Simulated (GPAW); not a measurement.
# Ballistic transport through a K chain with a Si atom bridging one bond, cheap and dear, part 2 of 2

How well does a K chain with a Si atom bridging one bond conduct at low bias, and how far do basis and functional move the answer?

GPAW 26.7.0; GPAW LCAO, PAW setups; Landauer transmission from Green's functions with principal layers (ASE), zero bias.

So far, transmission at the Fermi level (one spin): step 2 (GPAW, dzp, PBE, GPAW) 0.0992; step 3 (basis szp(dzp), PBE, GPAW) 0.0331; step 4 (basis sz(dzp), PBE, GPAW) 0.0165; step 5 (RPBE) 0.104.

## 8. Temperature 30, basis szp(dzp)

Temperature enters only through the Fermi window. A smaller basis is cheaper in every inversion.

This step: GPAW LCAO, PAW setups; Landauer transmission from Green's functions with principal layers (ASE), zero bias (GPAW 26.7.0).

Input file run.py:

```python
import json
import numpy as np
from ase import Atoms
from ase.transport.calculators import TransportCalculator
from gpaw import GPAW, FermiDirac
from gpaw.lcao.tools import get_lcao_hamiltonian
from scipy.linalg import eigh

# The junction with lead layers at both ends, along the third cell vector
device = Atoms(
    ['K', 'K', 'K', 'K', 'K', 'Si', 'K', 'K', 'K', 'K', 'K'],
    positions=[
        [4.50000, 4.50000, 2.05000],
        [4.50000, 4.50000, 6.15000],
        [4.50000, 4.50000, 10.25000],
        [4.50000, 4.50000, 14.35000],
        [4.50000, 4.50000, 18.45000],
        [6.66728, 4.50000, 20.60000],
        [4.50000, 4.50000, 22.75000],
        [4.50000, 4.50000, 26.85000],
        [4.50000, 4.50000, 30.95000],
        [4.50000, 4.50000, 35.05000],
        [4.50000, 4.50000, 39.15000]],
    cell=[[9.0, 0.0, 0.0], [0.0, 9.0, 0.0], [0.0, 0.0, 41.2]],
    pbc=True)

# One principal layer of the lead: the first 3 atoms of the device
lead = Atoms(
    ['K', 'K', 'K'],
    positions=[
        [4.50000, 4.50000, 2.05000],
        [4.50000, 4.50000, 6.15000],
        [4.50000, 4.50000, 10.25000]],
    cell=[[9.0, 0.0, 0.0], [0.0, 9.0, 0.0], [0.0, 0.0, 12.3]],
    pbc=True)

settings = dict(mode='lcao', basis='szp(dzp)', xc='PBE', h=0.2,
                occupations=FermiDirac(0.1), maxiter=250,
                mixer=dict(beta=0.1, nmaxold=8, weight=100.0),
                convergence=dict(density=0.0001))
energies = np.arange(-2, 2 + 1e-9, 0.05)
eta = 0.0001
n1, n2 = 1, 1
# k and -k transmit alike, so half of the mesh across the current serves
mesh = [(i, j) for i in range(n1) for j in range(n2) if (i, j) <= (-i % n1, -j % n2)]
weights = np.array([1 if (i, j) == (-i % n1, -j % n2) else 2 for i, j in mesh]) / (n1 * n2)

# [... helper functions left out ...]
fermi_lead = ground_state(lead, (1, 1, 9), 'lead.txt')
fermi_device = ground_state(device, (1, 1, 2), 'device.txt')
# [... loop over the mesh left out, but for ...]
        # Shift the lead onto the potential of the device's first layer
        shift = ((H[:, 0, 0] - H0[:, 0, 0]) / S0[0, 0]).real.mean()
# [...]
kT = 8.617333e-5 * 30
bias = [0.1, 0.2, 0.5, 1.0, 1.5, 2.0]
# [... integrals and printing left out ...]
```

The run is started by

```bash
> OMP_NUM_THREADS=1 OPENBLAS_NUM_THREADS=1 python run.py
```

Log:

```text
basis functions: device 119, principal layer 33
Fermi level: lead -1.7071 eV, device -1.7285 eV; lead shifted by 0.0001 eV
largest coupling past the next layer 3.36e-07 eV, largest misfit of the first layer 0.019 eV
  E-E_F (eV)   T (one spin)  channels
    -2.000    9.2082e-12    0.0000
    -1.950    8.8538e-12    0.0000
    -1.900    8.5036e-12    0.0000
    -1.850    8.1578e-12    0.0000
    -1.800    7.8165e-12    0.0000
    -1.750    7.4798e-12    0.0000
    -1.700    7.1480e-12    0.0000
    -1.650    6.8212e-12    0.0000
    -1.600    6.4995e-12    0.0000
    -1.550    6.1831e-12    0.0000
    -1.500    5.8722e-12    0.0000
    -1.450    5.5668e-12    0.0000
    -1.400    5.2673e-12    0.0000
    -1.350    4.9738e-12    0.0000
    -1.300    4.6866e-12    0.0000
    -1.250    4.4058e-12    0.0000
[...]
1.650    2.1987e-02    2.0000
     1.700    1.7792e-01    2.0000
     1.750    5.6179e-01    2.0000
     1.800    1.0203e-01    2.0000
     1.850    5.4268e-02    2.0000
     1.900    4.3874e-02    2.0000
     1.950    4.4378e-02    2.0000
     2.000    5.6112e-02    2.0000
conductance at 30 K: 0.03203 G0 a cell; thermopower -17.49 uV/K
current from the zero-bias T(E) at 0.1 V: 0.24422 uA
current from the zero-bias T(E) at 0.2 V: 0.57271 uA
current from the zero-bias T(E) at 0.5 V: 3.4178 uA
current from the zero-bias T(E) at 1.0 V: 14.325 uA
current from the zero-bias T(E) at 1.5 V: 21.016 uA
current from the zero-bias T(E) at 2.0 V: 28.894 uA
```

The job ended after 1.9 min (1 thread of Arm Neoverse N1, shared host; peak memory 1.4 GiB).

Numbers from this step:

- conductance: 0.03203 G₀
- largest misfit of the first principal layer: 0.01869 eV
- shift that aligns the lead: 1.41e-4 eV
- basis functions of the junction: 119
- basis functions of a principal layer: 33
- transmission at the Fermi level (one spin): 0.03311

One spin. The transmission, zone mean by energy, zero at the Fermi level:

```tsv
energy (eV)	transmission, zone mean
-2.00	9.2e-12
-1.85	8.2e-12
-1.70	7.1e-12
-1.60	6.5e-12
-1.45	5.6e-12
-1.30	4.7e-12
-1.15	3.9e-12
-1.05	3.4e-12
-0.90	2.7e-12
-0.75	2.1e-12
-0.60	0.0546
-0.50	0.258
-0.35	0.439
-0.20	0.173
-0.05	0.00534
0.00	0.0331
0.05	0.0660
0.20	0.134
0.35	0.178
0.50	0.229
0.60	0.272
0.75	0.344
0.90	0.420
1.05	0.490
1.15	0.527
1.25	0.544
1.30	0.539
1.45	0.414
1.60	0.00259
1.70	0.178
1.75	0.562
1.85	0.0543
2.00	0.0561
```

Crossings of the lead's bands, unfolded to its shortest repeat. Table of open channels, zone mean by energy, zero at the Fermi level:

energy (eV), open channels, zone mean and a bar:
```
    -2.00       0.00 
    -1.85       0.00 
    -1.70       0.00 
    -1.60       0.00 
    -1.45       0.00 
    -1.30       0.00 
    -1.15       0.00 
    -1.05       0.00 
    -0.90       0.00 
    -0.75       0.00 
    -0.60       1.00 ###############
    -0.50       1.00 ###############
    -0.35       1.00 ###############
    -0.20       1.00 ###############
    -0.05       1.00 ###############
     0.00       1.00 ###############
     0.05       1.00 ###############
     0.20       1.00 ###############
     0.35       1.00 ###############
     0.50       1.00 ###############
     0.60       1.00 ###############
     0.75       1.00 ###############
     0.90       1.00 ###############
     1.05       1.00 ###############
     1.15       1.00 ###############
     1.30       1.00 ###############
     1.45       1.00 ###############
     1.60       2.00 ##############################
     1.70       2.00 ##############################
     1.85       2.00 ##############################
     2.00       2.00 ##############################
```

Not self-consistent under bias; the bias window is split evenly. Table of current through one cell, from the zero-bias transmission by bias:

```tsv
bias (V)	current through one cell, from the zero-bias transmission (μA)
0.100	0.244
0.200	0.573
0.500	3.42
1.000	14.3
1.500	21.0
2.000	28.9
```

Transmission of the three most open eigenchannels against energy, zero at the Fermi level:

```tsv
energy (eV)	channel 1	channel 2	channel 3
-0.800	2.2e-12	0	0
-0.600	0.0546	1.5e-12	0
-0.400	0.419	1.4e-12	0
-0.200	0.173	0	0
0.000	0.0331	9.1e-12	0
0.200	0.134	1.8e-12	0
0.400	0.194	0	0
0.600	0.272	0	0
0.800	0.369	0	0
1.000	0.468	0	0
1.200	0.539	0	0
1.400	0.482	0	0
1.600	0.00226	3.3e-4	1.3e-7
1.800	0.0950	0.00702	2.3e-8
2.000	0.0427	0.0134	4.6e-7
```

With these changes, and at 30 K in place of 300 K, the conductance is 0.0320 G₀ against 0.0932 in the dzp run; T at the Fermi level, which temperature doesn't enter, is 0.0331 against 0.0992.

## 9. Summary of results

* conductance: 0.0932 G₀
* transmission at the Fermi level, mean of the spins: 0.0992
* open channels of the lead there: 1

**Reading.** In the dzp basis the junction conducts 0.0932 G₀ at 300 K, with T = 0.0992 a spin at the Fermi level; no smaller basis tried comes within 10 % of that conductance. The scatterer reflects about 90 % of the incoming channels at the Fermi level. At the Fermi level one eigenchannel carries the current (0.099). Measured against the first run (dzp), the nearest curve is that of szp (r.m.s. 0.047) and the farthest that of sz (0.061). Over the compared runs wall time goes from 91 s (sz) to 163 s (dzp), on a shared host. The geometry was built from estimated bond lengths and not relaxed, so the numbers describe this model structure. An evenly spaced straight chain is an idealisation: free chains tend to dimerise, zigzag or, where a band edge lies near the Fermi level, turn magnetic. The currents use the zero-bias T(E) throughout, which holds only while the bias is small against the distance to the nearest feature. Within about eight thermal energies of the Fermi level ln T(E) bends sharply from one computed energy to the next, or the lead's channel count changes, so the thermal averages, above all the thermopower, rest on an interpolation that may be rough.

[Logs are printed without paths, hosts, clocks, repeated set-up lines and the standing remarks that a program may print on its own settings, such as how far it seeks lower states.]

[Hosts, paths, dates, database ids (printed as entryN), source tags and the programs' standing remarks are cut or masked in the printed files.]
